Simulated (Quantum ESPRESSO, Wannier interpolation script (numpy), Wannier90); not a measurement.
# Fe: Hall response along the path from bcc to fcc, part 2 of 2

Aim: follow the Hall response of Fe as the cell is stretched from bcc to fcc at fixed volume.

Quantum ESPRESSO and Wannier90; PBE, plane waves, spinors with spin–orbit coupling; Wannier interpolation.

So far. Step 6 (Sums over the zone): On the meshes from coarse to fine the spin Hall component z:xy at 300 K reads 113, 101 and 105 (hbar/e) S/cm. The last step changes it by about 4 %. Step 7 (The state with spin–orbit coupling, Quantum ESPRESSO): The run ends ferromagnetic, in the typed pattern.

## (8) Wannier90

Level of this step: PBE plane-wave DFT on spinors with spin-orbit coupling, PseudoDojo norm-conserving fully relativistic potentials; Wannier functions (Wannier90).

Wannier90 is run for this member, with no localisation steps.

Contents of w.win:

```
num_wann = 18
num_bands = 38
exclude_bands = 1-8
dis_win_max = 68.7
dis_froz_max = 20.74
dis_num_iter = 100
dis_conv_tol = 1e-7
dis_mix_ratio = 0.8
num_iter = 0
conv_tol = 1e-6
conv_window = 4
num_print_cycles = 50
guiding_centres = true
spinors = true
spn_formatted = true
write_u_matrices = true
begin projections
f=0.000000,0.000000,0.000000:s;p;d
end projections
begin unit_cell_cart
ang
 -1.40617514 1.40617514 1.48938326
 1.40617514 -1.40617514 1.48938326
 1.40617514 1.40617514 -1.48938326
end unit_cell_cart
begin atoms_frac
Fe 0.00000000 0.00000000 0.00000000
end atoms_frac
mp_grid = 7 7 7
begin kpoints
 0.0000000000 0.0000000000 0.0000000000
 0.0000000000 0.0000000000 0.1428571429
 0.0000000000 0.0000000000 0.2857142857
 ... (the rest of the uniform mesh)
end kpoints
```

On the command line:

```sh
$ OMP_NUM_THREADS=1 mpirun -n 4 wannier90.x w > wannier90.out
```

Output:

```text
[excerpt: banners, tables of k-points and intermediate centres left out]
                                    SYSTEM
                                    ------
                              Lattice Vectors (Ang)
                    a_1    -1.406175   1.406175   1.489383
                    a_2     1.406175  -1.406175   1.489383
                    a_3     1.406175   1.406175  -1.489383
                   Unit Cell Volume:      11.78000  (Ang^3)
                        Reciprocal-Space Vectors (Ang^-1)
                    b_1     0.000000   2.234140   2.109325
[...]
 All done: wannier90 exiting
```

Read from the output:

```
gauge-invariant spread : 10.02 Å²
diagonal spread        : 7.70e-6 Å²
off-diagonal spread    : 8.237 Å²
total spread           : 18.26 Å²
```

Interpolated by postw90 (geninterp) along a path through the zone, the model misses the run's bands near the Fermi energy by 6.3 meV r.m.s. (42 meV at most).

## (9) Sums over the zone

The same sums are made on Wannier90's model.

Contents of berry.in:

```
seed = w
model = wannier90
reduce_mesh = true
fermi_energy = 17.73986
temperature = 300
threads = 4
electrons = 8
moments = 0.000 -0.000 2.373
meshes = 49 49 49  105 105 105  154 154 154
outer_window = 9.3 68.7
frozen_window = 9.3 20.74
l_leaves_out = 2  # p shells of the metals
broadening = 0.2
plane = -0.5 -0.0 -0.5  1 0 0  0 0 1
plane_points = 61
node_window = 0.2
node_mesh = 14
```

On the command line:

```sh
$ python berry.py berry.in
```

Output:

```text
Wannier interpolation of Berry-phase quantities

 bands 38, functions 18, k-points 343 (7 7 7), neighbours 12
 states in the outer window: 30 to 37; frozen: 10 to 12
 subspace: Omega_I = 10.0189 A^2 [...]; least singular value of the projections 2.38e-01; [...]; share on the trial orbitals 0.9846
 total spread 18.2560 A^2
   n      centre (A)                     spread (A^2)
   1    0.0000    0.0000    0.0000     1.6050
   2    0.0000    0.0000    0.0000     1.6576
   3    0.0000    0.0000    0.0000     1.5825
   4    0.0000    0.0000    0.0000     1.6327
   5    0.0000    0.0000    0.0000     1.5617
   6    0.0000    0.0000    0.0000     1.6143
[...]
sums are averaged over 16 operations of the point group (8 with time reversal)
 Fermi level of the model for 8 electrons at 300 K: 17.7202 eV (-20 meV from the typed one)
 model ready after 11 s

 anomalous Hall conductivity at the Fermi level (S/cm)
   mesh            T = 0: yz          zx          xy    |  T: yz          zx          xy       seconds   points summed
   49   49   49          0.0         0.0      -706.8  |         0.0         0.0      -703.3      16.9    117649
  105  105  105          0.0         0.0      -790.5  |         0.0         0.0      -749.6      14.0     98784
  154  154  154          0.0         0.0      -760.0  |         0.0         0.0      -715.3      40.4    286062
 mesh 49 49 49: spin Hall z:xy x:yz y:zx     167.7     596.1     714.1; orbital    2163.2    2027.9    1771.7; Nernst   0.000   0.000  -1.028
 mesh 105 105 105: spin Hall z:xy x:yz y:zx     185.3     552.3     737.1; orbital    2164.5    2047.2    1781.9; Nernst   0.000   0.000  -0.231
 mesh 154 154 154: spin Hall z:xy x:yz y:zx     172.5     611.5     732.4; orbital    2164.6    2037.8    1781.4; Nernst   0.000   0.000  -0.273
 largest part removed by the averaging on the shifted mesh 49 49 49 (noise of model and mesh): ahc 3, shc 112, ohc 13

 at the Fermi level, T = 300 K: states below 8.000, density of states 1.132 /eV a cell
 anomalous Nernst conductivity yz zx xy (A/(m K)):     0.000     0.000    -0.273
 plasma energies xx yy zz (eV):    6.356    6.356    6.315
 spin moment of the model (muB):    0.000    0.000    2.329
 orbital moment about the atoms (muB):   0.0000   0.0000   0.0557
 spin Hall conductivity ((hbar/e) S/cm); rows current, columns field
   x         0.0        0.0        0.0
             0.0        0.0      611.5
             0.0     -732.4        0.0
   y         0.0        0.0     -611.5
             0.0        0.0        0.0
           732.4        0.0        0.0
   z         0.0      172.5        0.0
          -172.5        0.0        0.0
             0.0        0.0        0.0
 orbital (atom-centred) Hall conductivity ((hbar/e) S/cm); rows current, columns field
   x         0.0        0.0        0.0
             0.0        0.0     2037.8
             0.0    -1781.4        0.0
   y         0.0        0.0    -2037.8
             0.0        0.0        0.0
          1781.4        0.0        0.0
   z         0.0     2164.6        0.0
         -2164.6        0.0        0.0
             0.0        0.0        0.0
[...]
curvature map on 61 x 61 points: largest |Omega| x y z (A^2)       18.7       18.7       13.2

 touching points of neighbouring bands within 0.2 eV: 26 found (4 s; the search isn't exhaustive)
    k (fractional)              lower band  E-EF (eV)  Chern number
   0.4772  -0.4772   0.2667        7       0.161 line or unresolved
  -0.4772   0.4772   0.2667        7       0.161 line or unresolved
   0.2576  -0.2576   0.4425        7       0.066 line or unresolved
  -0.2576   0.2576   0.4425        7       0.065 line or unresolved
  -0.4760   0.4760  -0.2665        7       0.159 line or unresolved
  -0.2618   0.2618   0.4552        7       0.109 line or unresolved
   0.2618  -0.2618   0.4552        7       0.109 line or unresolved
   0.2665  -0.2665  -0.4758        7       0.159 line or unresolved
  -0.2665   0.2665  -0.4758        7       0.159 line or unresolved
   0.2676  -0.2676  -0.4842        7       0.171 line or unresolved
  -0.2676   0.2676  -0.4842        7       0.171 line or unresolved
  -0.4999   0.4999  -0.2684        7       0.180 line or unresolved
  -0.2354   0.2354  -0.3990        7      -0.146 line or unresolved
   0.2354  -0.2354  -0.3990        7      -0.146 line or unresolved
  -0.2386   0.2386   0.4040        7      -0.118 line or unresolved
   0.2386  -0.2386   0.4040        7      -0.118 line or unresolved
   0.4603  -0.4603   0.2632        7       0.124 line or unresolved
  -0.4603   0.4603   0.2632        7       0.124 line or unresolved
   0.4364  -0.4364   0.2552        7       0.041 line or unresolved
  -0.4364   0.4364   0.2552        7       0.041 line or unresolved
  -0.1973  -0.1973   0.1973        9       0.130       -1
  -0.0102   0.0102  -0.1176        9       0.131 line or unresolved
  -0.0396   0.0396  -0.1196        9       0.131 line or unresolved
   0.0396  -0.0396  -0.1196        9       0.131 line or unresolved
  -0.4589  -0.0173   0.4589        7       0.172       +1
  -0.0173  -0.4589   0.4589        7       0.172       +1

 done after 88 s
```

Elapsed: 89 s, on 4 threads; peak memory 0.49 GiB.

The model follows the run's bands within 1.5 eV of the Fermi energy to 6.3 meV r.m.s. and 42 meV at worst, inside the 50 and 400 meV that were set as limits.

On the meshes from coarse to fine the Hall conductivity along the spin axis at 300 K reads -703, -750 and -715 S/cm. The last step changes it by about 5 %.

On the meshes from coarse to fine the spin Hall component z:xy at 300 K reads 168, 185 and 172 (hbar/e) S/cm. The last step changes it by about 7 %.

## (10) The other members

The remaining members follow the same steps, on meshes that follow the cell. Their meshes and the values on the three meshes of the zone sum are listed; a run whose values don't stand shows the reason.

| run | SCF mesh | Wannier mesh | finest sum | net moment (μB) | Hall value where the run is magnetic, else spin Hall, on the three meshes |
| --- | --- | --- | --- | --- | --- |
| c/a = 1.118 | 11×11×11 | 7×7×7 | 154×154×154 | 2.43 | -713, -803, -771 |
| c/a = 1.178 | 11×11×11 | 7×7×7 | 154×154×154 | 2.50 | -494, -548, -520 |
| c/a = 1.237 | 11×11×11 | 7×7×7 | 154×154×154 | 2.54 | -513, -522, -696 |
| c/a = 1.296 | 11×11×11 | 7×7×7 | 154×154×154 | 2.57 | -695, -699, -696 |
| c/a = 1.355 | 11×11×11 | 7×7×7 | 154×154×154 | 2.57 | -958, -949, -956 |

## (11) The runs together

| run | Hall conductivity along the spin axis (S/cm) | spin Hall conductivity ((hbar/e) S/cm) | miss along the path near the Fermi energy, r.m.s. (eV) |
| --- | --- | --- | --- |
| c/a = 1.000 | -758 | 105 | 0.0076 |
| c/a = 1.059 | -715 | 172 | 0.0063 |
| c/a = 1.118 | -771 | 133 | 0.0101 |
| c/a = 1.178 | -520 | -1 | 0.0173 |
| c/a = 1.237 | -696 | -77 | 0.0132 |
| c/a = 1.296 | -696 | -178 | 0.015 |
| c/a = 1.355 | -956 | -386 | 0.0221 |

The runs together. Anomalous Hall conductivity against shift of the Fermi energy, zero at the neutral filling:

| shift of the Fermi energy (eV) | c/a = 1.000 (S/cm) | c/a = 1.059 (S/cm) | c/a = 1.118 (S/cm) | c/a = 1.178 (S/cm) | c/a = 1.237 (S/cm) | c/a = 1.296 (S/cm) |
| --- | --- | --- | --- | --- | --- | --- |
| -1.50 | 375 | 588 | 111 | -644 | -623 | -581 |
| -1.35 | 417 | -293 | -1083 | -862 | -871 | -663 |
| -1.20 | -837 | -1433 | -695 | -1127 | -1120 | -1150 |
| -1.05 | -1290 | -910 | -1270 | -1018 | -960 | -1006 |
| -0.90 | -359 | -883 | -1572 | -979 | -1127 | -1583 |
| -0.75 | 433 | -536 | -484 | -402 | -727 | -773 |
| -0.60 | 352 | -166 | -432 | -207 | -467 | -475 |
| -0.45 | -150 | -292 | -455 | -397 | -294 | -512 |
| -0.30 | -410 | -527 | -732 | -745 | -617 | -374 |
| -0.15 | -754 | -492 | -1141 | -1153 | -809 | -721 |
| 0.00 | -758 | -715 | -770 | -520 | -696 | -696 |
| 0.15 | -686 | -836 | -442 | -471 | -704 | -1190 |
| 0.30 | -451 | -575 | -726 | -816 | -1084 | -1033 |
| 0.45 | -396 | -492 | -669 | -872 | -968 | -956 |
| 0.60 | -386 | -488 | -568 | -788 | -685 | -618 |
| 0.75 | -367 | -493 | -597 | -707 | -681 | -426 |
| 0.90 | -355 | -461 | -590 | -628 | -644 | -576 |
| 1.05 | -348 | -427 | -563 | -645 | -480 | -325 |
| 1.20 | -372 | -424 | -622 | -490 | -221 | -404 |
| 1.35 | -388 | -469 | -600 | -227 | -246 | -242 |
| 1.50 | -419 | -401 | -288 | -215 | -164 | -39.2 |

## (12) Summary of results

| Quantity | Value |
| --- | --- |
| Hall conductivity along the spin axis, c/a = 1.000 | -758 S/cm |
| Hall conductivity along the spin axis, c/a = 1.059 | -715 S/cm |
| Hall conductivity along the spin axis, c/a = 1.118 | -771 S/cm |
| Hall conductivity along the spin axis, c/a = 1.178 | -520 S/cm |
| Hall conductivity along the spin axis, c/a = 1.237 | -696 S/cm, in doubt |
| Hall conductivity along the spin axis, c/a = 1.296 | -696 S/cm |
| Hall conductivity along the spin axis, c/a = 1.355 | -956 S/cm |

Along the series the Hall conductivity along the spin axis reads -758, -715, -771, -520, -696?, -696 and -956 S/cm (? marks a value in doubt); its largest size is found for c/a = 1.355. The cells are built from the volumes of the elements and weren't relaxed. In doubt for c/a = 1.000: the spin Hall value (on the coarsest mesh the averaging over the point group removed a part that isn't small against it). In doubt for c/a = 1.059: the spin Hall value (on the coarsest mesh the averaging over the point group removed a part that isn't small against it). In doubt for c/a = 1.118: the spin Hall value (on the coarsest mesh the averaging over the point group removed a part that isn't small against it). In doubt for c/a = 1.178: the spin Hall value (its sign changes between the meshes; on the coarsest mesh the averaging over the point group removed a part that isn't small against it). In doubt for c/a = 1.237: the Hall value (not converged in the mesh) and the spin Hall value (on the coarsest mesh the averaging over the point group removed a part that isn't small against it). In doubt for c/a = 1.296: the spin Hall value (on the coarsest mesh the averaging over the point group removed a part that isn't small against it). The net moments of the self-consistent runs, an atom, are 2.24 μB (c/a = 1.000), 2.30 μB (c/a = 1.059), 2.43 μB (c/a = 1.118), 2.50 μB (c/a = 1.178), 2.54 μB (c/a = 1.237), 2.57 μB (c/a = 1.296) and 2.57 μB (c/a = 1.355). Only the intrinsic part is computed; wherever there are carriers, scattering adds side-jump and skew parts of either sign. The typed magnetic state was kept; it was not shown to be the lowest, and a real sample may order otherwise. The atoms were not relaxed.

[Logs and program files are shortened in this print: banners, set-up blocks, solver, clock and traceback lines can be left out without a mark of their own.]

[Logs are printed without paths, hosts, clocks, repeated set-up lines and the standing remarks that a program may print on its own settings, such as how far it seeks lower states.]

[Hosts, paths, dates, database ids (printed as entryN), source tags and the programs' standing remarks are cut or masked in the printed files.]

[Where a cell is said to come from a database of computed structures, the database is the Materials Project.]

[Lattice constants of own cells that a recipe calls measured were typed without a cited source.]

[This study's Quantum ESPRESSO runs used version 7.5.]
